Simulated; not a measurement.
# Calculated records

```
Simulated STM of Ni monolayer on Al(100), started ferromagnetic
1.0
     4.05000    0.00000    0.00000
     0.00000    4.05000    0.00000
     0.00000    0.00000   25.10000
Al Ni
8 2
Direct
  0.00000 0.00000 0.33865
  0.50000 0.50000 0.33865
  0.00000 0.50000 0.41932
  0.50000 0.00000 0.41932
  0.00000 0.00000 0.50233
  0.50000 0.50000 0.50233
  0.00000 0.50000 0.58555
  0.50000 0.00000 0.58555
  0.00000 0.00000 0.63673
  0.50000 0.50000 0.63673
# method: plane-wave DFT, PBE, built-in PAW; Tersoff-Hamann images (and 3 further levels or steps)
# program: unnamed code
# settings of one run: cutoff 420 eV, 16×16×1 k-mesh, smearing width 0.05 eV, collinear spin, surface Ni monolayer on Al(100), started ferromagnetic, biases (-0.3, -1, -2, 0.3, 1, 2) V, heights (2.5, 4) Å, starting moments 0 0 0 0 0 0 0 0 3 3 μB
# cost: 5 runs, 4.9 min in all on 4 threads of Arm Neoverse V2, shared host (the runs of this entry)
# notes: The program’s warnings: given moment on shells, published levels not confirmed and seeded moment not kept. The in-plane cell was held at the value typed in, not relaxed.
# work function: 4.24 eV
# filled states, sample bias -0.3 V, setpoint the mean density at 2.5 Å: corrugation 0.29 Å, highest over Ni
# filled states, sample bias -0.3 V, setpoint the mean density at 4 Å: corrugation 0.072 Å, highest over Ni
# filled states, sample bias -1 V, setpoint the mean density at 2.5 Å: corrugation 0.32 Å, highest over Ni
# filled states, sample bias -1 V, setpoint the mean density at 4 Å: corrugation 0.085 Å, highest over Ni
# filled states, sample bias -2 V, setpoint the mean density at 2.5 Å: corrugation 0.19 Å, highest over Ni
# filled states, sample bias -2 V, setpoint the mean density at 4 Å: corrugation 0.037 Å, highest over Ni
# empty states, sample bias +0.3 V, setpoint the mean density at 2.5 Å: corrugation 0.17 Å, highest over Ni
# empty states, sample bias +0.3 V, setpoint the mean density at 4 Å: corrugation 0.024 Å, highest over Ni
# empty states, sample bias +1 V, setpoint the mean density at 2.5 Å: corrugation 0.17 Å, highest over Ni
# empty states, sample bias +1 V, setpoint the mean density at 4 Å: corrugation 0.025 Å, highest over Ni
# empty states, sample bias +2 V, setpoint the mean density at 2.5 Å: corrugation 0.21 Å, highest over Ni
# empty states, sample bias +2 V, setpoint the mean density at 4 Å: corrugation 0.040 Å, highest over Ni
```

[Logs are printed without paths, hosts, clocks, repeated set-up lines and the standing remarks that a program may print on its own settings, such as how far it seeks lower states.]

[Hosts, paths, dates, database ids (printed as entryN), source tags and the programs' standing remarks are cut or masked in the printed files.]
